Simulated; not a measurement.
# The stack of 1T-ZrS2 under 1T-TiSeTe, shifted by two thirds of the diagonal between two gates

Aim: screening and gap of the neutral stack of 1T-ZrS2 under 1T-TiSeTe, shifted by two thirds of the diagonal between oppositely charged gates.

Method: plane-wave DFT, PBE-D3(BJ), built-in PAW.

### Step 1. Set-up

The cell holds 6 atoms: 2 S, 1 Zr, 1 Te, 1 Ti and 1 Se. Cell: a = 3.663 Å, b = 3.662 Å, c = 50.635 Å, α = 90.0°, β = 90.0°, γ = 120.0°. Regions: layer 1: 1T-ZrS2, 3 atoms (2 S and 1 Zr); layer 2: 1T-TiSeTe, 3 atoms (1 Te, 1 Ti and 1 Se). Vacuum lies along c.

### Step 2. Relaxing the slab

The starting cell is a guess, so the in-plane lattice and the atoms are relaxed first, with the slab cut off from its images along the normal.

Contents of input.yaml:

```yaml
crystal:
  lattice:
    - [3.6625, 0.0, 0.0]
    - [-1.83125, 3.1718180414, 0.0]
    - [0.0, 0.0, 50.6348138019]
  atoms:
    - { symbol: S, position: [0.6666666667, 0.3333333333, 0.4028848626] }
    - { symbol: Zr, position: [0.0, 0.0, 0.4339978844] }
    - { symbol: S, position: [0.3333333333, 0.6666666667, 0.4651109062] }
    - { symbol: Te, position: [0.3333333333, 0.6666666667, 0.5273210688] }
    - { symbol: Ti, position: [0.6666666667, 0.3333333333, 0.5649843329] }
    - { symbol: Se, position: [0.0, 0.0, 0.5971151374] }
  periodic: [true, true, false]
kpoints:
  mp_grid: { grid: [12, 12, 1] }
hamiltonian:
  xc: pbe
  dispersion: d3bj
scf:
  occupations: { method: fermi_dirac, width: 0.05 }
  convergence: { dr2_threshold: 1.0e-09 }
relax:
  f_tol: 0.004
  max_steps: 90
  cell: {}
output:
  write_potential: true
  write_density: true
  volumetric_format: npy
```

The run is started by

```
> dft run input.yaml --threads 4 --pin off --max-ram 6144MiB --backend cpu --events-out ev --progress --plain --runs-dir out
```

Numbers of over 12 decimals in the logs are rounded to 6 here.

The program printed:

```text
Warning: relax.cell: scf.convergence.dr2_threshold = 1e-9 eV is looser than the 1.52508831879e-10 eV advised for a relaxation that steers and ends on the stress (1e-10 eV for each atom of the cell: 6, times the square of relax.cell.stress_2d_tol = 0.05 N/m over 19.8 Å (the atoms' height at the walk's start and 5 Å past either face), 2.521e-2 GPa, over a crystal's default 0.05). What an SCF threshold leaves in a stress goes as its square root, and in the free energy as the threshold itself, and one threshold admits the most on a small cell: [figures from the program's tests cut] Set scf.convergence.dr2_threshold to 1.52508831879e-10 eV or tighter. [rest of the remark cut]
Engine: dft, aarch64-unknown-linux-gnu
Pseudopotentials: kind: paw
Pseudopotential: S, paw, valence charge 6, recommended cutoff 420 eV (normal), S.paw
Pseudopotential: Zr, paw, valence charge 12, recommended cutoff 420 eV (normal), Zr.paw
Pseudopotential: Te, paw, valence charge 16, recommended cutoff 420 eV (normal), Te.paw
Pseudopotential: Ti, paw, valence charge 12, recommended cutoff 420 eV (normal), Ti.paw
Pseudopotential: Se, paw, valence charge 16, recommended cutoff 420 eV (normal), Se.paw
Functional definition: PBE
  parameter kappa = 0.804
  parameter beta = 0.066725
  exchange = pbe_x(kappa = kappa, mu = beta*pi^2/3)
  correlation = pbe_c(beta = beta)
Crystal: 6 atoms, lattice volume = 588.214 Å³
Basis set: ecut = 420 eV, 11437 PW (Γ), exchange–correlation on 50×50×720 points (8 copies of the dense FFT grid, shifted against one another)
Bands: 41, of which v1, the nominal top of the filled ones, is band 34 counted from 1 (33 counted from 0)
Symmetry: 6 space group operations
Space group: P3m1 (ITA 156), of the structure as read, at distance tolerance 8.4e-5 Å
k-points: 19 of 144 (time reversal used)
Non-local potential: S, projectors of the file, l = 0: 2, l = 1: 2, l = 2: 2
Non-local potential: Zr, projectors of the file, l = 0: 3, l = 1: 2, l = 2: 2, l = 3: 2
Non-local potential: Te, projectors of the file, l = 0: 2, l = 1: 2, l = 2: 2, l = 3: 2
Non-local potential: Ti, projectors of the file, l = 0: 3, l = 1: 2, l = 2: 3, l = 3: 1
Non-local potential: Se, projectors of the file, l = 0: 2, l = 1: 2, l = 2: 3, l = 3: 1
PAW form: soft (Blöchl's): semilocal exchange-correlation on the pseudo side does not see the compensation charge
PAW one-centre angular grid: S, 110 points (default); XC on 64 Gauss nodes
PAW one-centre angular grid: Zr, 590 points (default); XC on 64 Gauss nodes
PAW one-centre angular grid: Te, 590 points (default); XC on 64 Gauss nodes
PAW one-centre angular grid: Ti, 590 points (default); XC on 64 Gauss nodes
PAW one-centre angular grid: Se, 590 points (default); XC on 64 Gauss nodes
Initial density: superposition of atomic densities (neutral atoms: chi_scale 0, normalization atom), corrected by the library's trained network
Initial wavefunctions: pseudopotential atomic-orbital guess
Functional: x = pbe(κ = 0.804, μ = 0.219515), c = pbe(β = 0.066725)
SCF iter   1: F=—  HF=-20945.589984 eV  |F-HF|=—  |Δ(HF+E_count)|=         —  Δρ=1.45e-3  dr2=6.54e-2  ethr=1.77e-3  ⟨swp⟩=12.7  Hψ=4418  notcnv=0
preconditioner: auto → LDOS  [insulator: Δε(μ)=0.115 eV  Ē_g=6.487 eV  σ=0.050 eV  W_gap=0.52  n_scr=30 (ndim 8)  ℏωp=8.7 eV  f_vac=0.734  D(μ)=1.38/eV (n_scr^D=10)  ε∞_Penn≈2.8  β→1.0]
SCF iter   2: F=—  HF=-20945.591045 eV  |F-HF|=—  |Δ(HF+E_count)|=   1.06e-3  Δρ=1.63e-3  dr2=1.13e-1  ethr=9.61e-5  ⟨swp⟩=3.4  Hψ=1718  notcnv=0
SCF iter   3: F=—  HF=-20945.582562 eV  |F-HF|=—  |Δ(HF+E_count)|=   8.48e-3  Δρ=5.07e-4  dr2=7.13e-3  ethr=9.61e-5  ⟨swp⟩=2.7  Hψ=1170  notcnv=0
SCF iter   4: F=—  HF=-20945.581701 eV  |F-HF|=—  |Δ(HF+E_count)|=   8.61e-4  Δρ=1.78e-4  dr2=7.24e-4  ethr=1.05e-5  ⟨swp⟩=3.1  Hψ=1331  notcnv=0
SCF iter   5: F=—  HF=-20945.581630 eV  |F-HF|=—  |Δ(HF+E_count)|=   7.07e-5  Δρ=4.63e-5  dr2=5.11e-5  ethr=1.06e-6  ⟨swp⟩=2.9  Hψ=1221  notcnv=0
SCF iter   6: F=—  HF=-20945.581647 eV  |F-HF|=—  |Δ(HF+E_count)|=   1.63e-5  Δρ=2.61e-5  dr2=1.39e-5  ethr=7.52e-8  ⟨swp⟩=3.2  Hψ=1338  notcnv=0
SCF iter   7: F=—  HF=-20945.581647 eV  |F-HF|=—  |Δ(HF+E_count)|=   6.62e-7  Δρ=1.24e-5  dr2=1.75e-6  ethr=2.04e-8  ⟨swp⟩=2.8  Hψ=1176  notcnv=0
SCF iter   8: F=—  HF=-20945.581687 eV  |F-HF|=—  |Δ(HF+E_count)|=   3.97e-5  Δρ=4.28e-6  dr2=1.41e-7  ethr=2.57e-9  ⟨swp⟩=3.1  Hψ=1380  notcnv=0
SCF iter   9: F=—  HF=-20945.581687 eV  |F-HF|=—  |Δ(HF+E_count)|=   3.88e-7  Δρ=1.50e-6  dr2=2.85e-8  ethr=2.07e-10  ⟨swp⟩=2.8  Hψ=1596  notcnv=0
SCF iter  10: F=—  HF=-20945.581687 eV  |F-HF|=—  |Δ(HF+E_count)|=   5.43e-8  Δρ=3.49e-7  dr2=1.08e-9  ethr=4.19e-11  ⟨swp⟩=2.7  Hψ=1242  notcnv=0
SCF iter  11: F=-20945.581687 eV  HF=-20945.581687 eV  |F-HF|=3.46e-9  |Δ(HF+E_count)|=   1.29e-8  Δρ=1.29e-7  dr2=1.50e-10  ethr=1.47e-12  ⟨swp⟩=11.4  Hψ=5691  notcnv=0
SCF 1 converged in 11 iterations: F = -20945.581687 eV  dr2 = 1.50e-10
  greatest PAW one-centre occupation: 1.000 electrons in one spin orbital (limit 2), on the Se atom at site 5 (counted from 0), in its partial waves of l = 2
relax step   1: F+E_penalty+E_count = -20945.58168737 eV  Δ(F+E_penalty+E_count) = +0.000e0 eV  max|allowed force component| = 1.569e0 eV/Å  Δτ_max = 0.0000 Å  P = -7.327 N/m  Ω = 588.214 Å³  fix = [c, alpha, beta]  reactions: c +0.000 N/m  (11 SCF iters, accepted)
Crystal: 6 atoms, lattice volume = 578.994 Å³
Basis set: ecut = 420 eV, 11161 PW (Γ), exchange–correlation on 50×50×720 points (8 copies of the dense FFT grid, shifted against one another)
Initial density: handed on by an earlier stage of this run
Initial wavefunctions: those handed on with the density
iter 1 solved again at ethr=1.17e-3 eV; its pass at ethr=3.10e-3 eV (dr2=7.95e-1 eV) is discarded
SCF iter   1: F=—  HF=-20946.087559 eV  |F-HF|=—  |Δ(HF+E_count)|=         —  Δρ=6.90e-3  dr2=8.07e-1  ethr=1.17e-3  ⟨swp⟩=2.0  Hψ=5376  notcnv=0
preconditioner: auto → LDOS  [metal: Δε(μ)=0.021 eV  Ē_g=6.758 eV  σ=0.050 eV  W_gap=0.10  n_scr=30 (ndim 8)  ℏωp=8.7 eV  f_vac=0.741  D(μ)=1.38/eV (n_scr^D=10)  β→1.0]
SCF iter   2: F=—  HF=-20946.477018 eV  |F-HF|=—  |Δ(HF+E_count)|=   3.89e-1  Δρ=1.04e-2  dr2=2.78e0  ethr=1.17e-3  ⟨swp⟩=4.9  Hψ=1789  notcnv=0  defer=1  recentre
SCF iter   3: F=—  HF=-20945.983587 eV  |F-HF|=—  |Δ(HF+E_count)|=   4.93e-1  Δρ=2.05e-3  dr2=1.18e-1  ethr=1.17e-3  ⟨swp⟩=4.2  Hψ=1797  notcnv=0  defer=1
SCF iter   4: F=—  HF=-20945.972570 eV  |F-HF|=—  |Δ(HF+E_count)|=   1.10e-2  Δρ=9.84e-4  dr2=3.30e-2  ethr=1.73e-4  ⟨swp⟩=3.6  Hψ=1549  notcnv=0  defer=1
[...]
SCF iter   4: F=—  HF=-20946.040143 eV  |F-HF|=—  |Δ(HF+E_count)|=   1.17e-2  Δρ=5.04e-4  dr2=3.06e-3  ethr=1.65e-4  ⟨swp⟩=3.1  Hψ=1445  notcnv=0
SCF iter   5: F=—  HF=-20946.039814 eV  |F-HF|=—  |Δ(HF+E_count)|=   3.29e-4  Δρ=1.85e-4  dr2=5.70e-4  ethr=4.49e-6  ⟨swp⟩=3.2  Hψ=1384  notcnv=0
SCF iter   6: F=—  HF=-20946.039815 eV  |F-HF|=—  |Δ(HF+E_count)|=   1.33e-6  Δρ=6.27e-5  dr2=1.67e-5  ethr=8.38e-7  ⟨swp⟩=2.9  Hψ=1269  notcnv=0
SCF iter   7: F=—  HF=-20946.039897 eV  |F-HF|=—  |Δ(HF+E_count)|=   8.18e-5  Δρ=2.02e-5  dr2=2.33e-6  ethr=2.45e-8  ⟨swp⟩=3.2  Hψ=1491  notcnv=0
SCF iter   8: F=—  HF=-20946.039935 eV  |F-HF|=—  |Δ(HF+E_count)|=   3.81e-5  Δρ=5.67e-6  dr2=1.47e-7  ethr=3.42e-9  ⟨swp⟩=3.0  Hψ=1435  notcnv=0
SCF iter   9: F=—  HF=-20946.039936 eV  |F-HF|=—  |Δ(HF+E_count)|=   5.76e-7  Δρ=1.91e-6  dr2=3.43e-8  ethr=2.17e-10  ⟨swp⟩=3.3  Hψ=1644  notcnv=0
SCF iter  10: F=—  HF=-20946.039936 eV  |F-HF|=—  |Δ(HF+E_count)|=   8.23e-8  Δρ=6.22e-7  dr2=2.05e-9  ethr=5.04e-11  ⟨swp⟩=3.0  Hψ=1329  notcnv=0
SCF iter  11: F=-20946.039936 eV  HF=-20946.039936 eV  |F-HF|=2.77e-9  |Δ(HF+E_count)|=   1.79e-8  Δρ=2.15e-7  dr2=4.93e-10  ethr=1.47e-12  ⟨swp⟩=11.6  Hψ=5776  notcnv=0
SCF 3 converged in 11 iterations: F = -20946.039936 eV  dr2 = 4.93e-10
relax step   3: F+E_penalty+E_count = -20946.03993575 eV  Δ(F+E_penalty+E_count) = -7.003e-2 eV  max|allowed force component| = 1.186e-1 eV/Å  Δτ_max = 0.1943 Å  P = -0.933 N/m  Ω = 577.368 Å³  energy of the carried Pulay correction = +2.532e-4 eV  fix = [c, alpha, beta]  reactions: c -0.000 N/m  (11 SCF iters, accepted)
[...]
relax step   4: F+E_penalty+E_count = -20946.04300725 eV  Δ(F+E_penalty+E_count) = -3.071e-3 eV  max|allowed force component| = 2.260e-2 eV/Å  Δτ_max = 0.0148 Å  P = -0.159 N/m  Ω = 573.682 Å³  energy of the carried Pulay correction = +3.403e-4 eV  fix = [c, alpha, beta]  reactions: c -0.000 N/m  (9 SCF iters, accepted)
[...]
relax step   5: F+E_penalty+E_count = -20946.04313072 eV  Δ(F+E_penalty+E_count) = -1.235e-4 eV  max|allowed force component| = 3.727e-3 eV/Å  Δτ_max = 0.0073 Å  P = +0.005 N/m  Ω = 572.887 Å³  energy of the carried Pulay correction = +3.592e-4 eV  fix = [c, alpha, beta]  reactions: c +0.000 N/m  (8 SCF iters, accepted)
Initial wavefunctions: pseudopotential atomic-orbital guess (no wavefunctions were taken with the density)
iter 1 solved again at ethr=3.74e-7 eV; its pass at ethr=3.10e-3 eV (dr2=2.54e-4 eV) is discarded
SCF iter   1: F=—  HF=-20946.042609 eV  |F-HF|=—  |Δ(HF+E_count)|=         —  Δρ=1.15e-5  dr2=1.17e-7  ethr=3.74e-7  ⟨swp⟩=5.7  Hψ=7612  notcnv=0
eigensolver tolerance schedule: the retry pair's looser diagonalisation over-reported the residual by 2180.38 of it (diagonalisation noise at 0.36 of the residual, at the tolerance the schedule requests for it); recorded, not acted on — ethr = c·dr2/N_el stays at c = 1.0e-1
preconditioner: auto → LDOS  [metal: Δε(μ)=0.099 eV  Ē_g=6.817 eV  σ=0.050 eV  W_gap=0.45  n_scr=30 (ndim 8)  ℏωp=8.8 eV  f_vac=0.734  D(μ)=1.37/eV (n_scr^D=10)  β→1.0]
SCF iter   2: F=—  HF=-20946.042736 eV  |F-HF|=—  |Δ(HF+E_count)|=   1.28e-4  Δρ=3.44e-6  dr2=1.50e-7  ethr=1.71e-10  ⟨swp⟩=4.9  Hψ=2521  notcnv=0
SCF iter   3: F=—  HF=-20946.042736 eV  |F-HF|=—  |Δ(HF+E_count)|=   3.83e-8  Δρ=1.81e-6  dr2=8.22e-8  ethr=1.71e-10  ⟨swp⟩=2.9  Hψ=1557  notcnv=0
SCF iter   4: F=—  HF=-20946.042736 eV  |F-HF|=—  |Δ(HF+E_count)|=   9.77e-9  Δρ=5.16e-7  dr2=2.14e-9  ethr=1.21e-10  ⟨swp⟩=2.9  Hψ=1262  notcnv=0
SCF iter   5: F=-20946.042736 eV  HF=-20946.042736 eV  |F-HF|=2.34e-9  |Δ(HF+E_count)|=   3.83e-9  Δρ=1.44e-7  dr2=2.23e-10  ethr=1.47e-12  ⟨swp⟩=17.4  Hψ=6571  notcnv=0
SCF 6 converged in 5 iterations: F = -20946.042736 eV  dr2 = 2.23e-10
relax step   6: F+E_penalty+E_count = -20946.04273640 eV  Δ(F+E_penalty+E_count) = +3.943e-4 eV  max|allowed force component| = 3.858e-3 eV/Å  Δτ_max = 0.0000 Å  P = +0.007 N/m  Ω = 572.887 Å³  fix = [c, alpha, beta]  reactions: c +0.000 N/m  stress off target by 6.94e-3 N/m on what of the cell is left free  SCF on the basis re-selected at this cell (its energy is not comparable with the rows above)  (5 SCF iters)
basis re-selected at this cell: Δ(F+E_penalty+E_count) = +3.943e-4 eV, ΔP = +0.002 N/m vs the last step (what re-selecting the basis moved, of the pressure what is left beyond the Pulay correction that the steps carried, after the strain that the cell walked since its last selection, with what the two solves' SCF thresholds leave and, on support functions, any second-order correction that the steps lacked; it is no m [...]
WARN: The output density's exchange-correlation potential varies sharply where the density is thin. Do not read a vacuum level from v_tot or v_xc, or from such a field of the output density. On a cell that repeats whose density bears no net charge and no dipole along the vacuum's axis use v_es (v_loc + v_h of the components); under efield.dipole_correction with no amplitude use v_es + v_field, which holds any externa [...]
SCF converged after 5 iterations
Free energy (F): -20946.042736 eV
Harris-Foulkes:  -20946.042736 eV  (|F-HF|=2.34e-9)
Internal energy: -20946.031117 eV  (E = F + TS)
E sigma→0 (E₀):  -20946.036926 eV
Entropy (-TS):   -0.011620 eV (-1.937 meV/atom)
Fermi energy:    -5.233304 eV
--- Per-component energies (eV) ---
  E_band       = -1946.414592
  E_kinetic    = 1119.311492
  E_local      = -326401.014622  (includes V_loc(G=0)·N_el)
  E_nonlocal   = -763.992895
  E_hartree    = 162605.948045
  E_xc         = -683.969664
  E_vxc        = -692.678165  (∫ρ·V_xc dr)
  E_paw        = -11774.471708  (= ΣΔE_a)
  E_vpaw       = -419.939036  (= ΣTr[D̂ρ^β])
  E_aug_tail   = -0.000618  (compensation charges beyond the density's cutoff)
  E_ewald      = 154954.144413
  E_disp       = -1.985560  (pairwise vdW)
  E_smearing   = -0.011620  (= −TS)
  E_closure    = -0.000000  (closes the sum)
  Σ components = -20946.042736   (vs F -20946.042736, Δ=0.00e0)
--- Forces (eV/Å), atoms counted from 1 ---
  atom   1  S      0.00000000     0.00000000    -0.00385914
  atom   2  Zr    -0.00000000     0.00000000     0.00257619
  atom   3  S      0.00000000    -0.00000000     0.00244942
  atom   4  Te     0.00000000     0.00000000    -0.00099936
  atom   5  Ti     0.00000000    -0.00000000    -0.00298451
  atom   6  Se     0.00000000    -0.00000000     0.00280968
  max |Σ_I F_I| component: 7.72e-6 eV/Å
--- 2D stress c σ (N/m, compression-positive) ---
        0.006937      -0.000000      -0.000000
       -0.000000       0.006937      -0.000000
       -0.000000      -0.000000       0.000000
  P = ½ c Tr σ = 0.0069 N/m
--- Band table (eV; the first three rows and the last of 19) ---
  k-point 0: bands = [... 30 lower, -6.1778, -6.1778, -4.8328, -4.8328, -4.4758, -4.4758, -4.4342, -4.1888, ... 3 higher]
  k-point 1: bands = [... 30 lower, -6.3868, -6.3630, -5.3171, -5.0779, -4.6339, -4.4152, -4.2220, -3.9967, ... 3 higher]
  k-point 2: bands = [... 30 lower, -6.7593, -6.5039, -6.1185, -5.4495, -4.7687, -4.5119, -3.8937, -3.8016, ... 3 higher]
  k-point 18: bands = [... 30 lower, -8.0690, -7.8536, -7.5466, -7.1359, -4.1708, -4.0272, -4.0250, -3.6463, ... 3 higher]
  the weakly bound empty levels are not read free of the cell's end (no_gap_told)
--- Relaxed structure (5 steps of the walk, 5 accepted, 1 SCFs on fresh bases) ---
  F+E_penalty+E_count = -20946.04273640 eV   max|allowed force component| = 3.858e-3 eV/Å   (the final SCF, on the basis selected at the relaxed cell)
  cell:  # Å, volume = 572.8869 Å³
    - [3.614469, 0, 0]
    - [-1.807235, 3.130222, 0]
    - [0, 0, 50.6348138019]
  atoms:
    - { symbol: S, position: [0.666667, 0.333333, 0.402431] }
    - { symbol: Zr, position: [0, 0, 0.431518] }
    - { symbol: S, position: [0.333333, 0.666667, 0.460677] }
    - { symbol: Te, position: [0.333333, 0.666667, 0.531799] }
    - { symbol: Ti, position: [0.666667, 0.333333, 0.568395] }
    - { symbol: Se, position: [0, 0, 0.596593] }
```

Elapsed: 93 s, on 4 threads of Arm Neoverse V1, shared host; peak memory 1.2 GiB.

The steps of the relaxation:

```tsv
step	energy less that of the first step (eV)	largest force component (eV/Å)	volume (Å³)
1	0.0000	1.5690	588.21
2	-0.3882	0.8229	578.99
3	-0.4582	0.1186	577.37
4	-0.4613	0.0226	573.68
5	-0.4614	0.0037	572.89
6*	-0.4610	0.0039	572.89
```

Relaxation steps marked * repeat the geometry before them on a plane-wave basis chosen anew for their cell, so energy and pressure can jump there.

Forces are held to the 6 operations that the run works with; a distortion that breaks them can't arise in this run.

```tsv
cell as run	before	after	change
a (Å)	3.663	3.614	-1.3 %
b (Å)	3.662	3.614	-1.3 %
```

The atoms that moved most (Å, along periodic axes as changes of fractional coordinates times the final cell, across vacuum about the mean position):

```tsv
atom	dx	dy	dz	length
Te4	0.000	0.000	0.227	0.227
S3	0.000	0.000	-0.224	0.224
Ti5	0.000	0.000	0.173	0.173
Zr2	0.000	0.000	-0.126	0.126
Se6	0.000	0.000	-0.026	0.026
S1	0.000	0.000	-0.023	0.023
```

Final coordinates:

```xyz
6
Lattice="3.6145 0.0000 0.0000 -1.8072 3.1302 0.0000 0.0000 0.0000 50.6348" Properties=species:S:1:pos:R:3
S     1.8072    1.0434   20.3770
Zr    0.0000    0.0000   21.8499
S     0.0000    2.0868   23.3263
Te    0.0000    2.0868   26.9275
Ti    1.8072    1.0434   28.7806
Se    0.0000    0.0000   30.2084
```

Numbers from this step:

- energy at zero smearing: -20946.0369 eV

The lattice constant a goes from 3.663 to 3.614 Å.

(Continued in part 2 of 3.)

[Logs are printed without paths, hosts, clocks, repeated set-up lines and the standing remarks that a program may print on its own settings, such as how far it seeks lower states.]

[Hosts, paths, dates, database ids (printed as entryN), source tags and the programs' standing remarks are cut or masked in the printed files.]

[Maps of the electrostatic potential energy from the program leave out the sawtooth potential of an applied field or a dipole correction, so their vacuum need not be flat; planar profiles and work functions include it.]
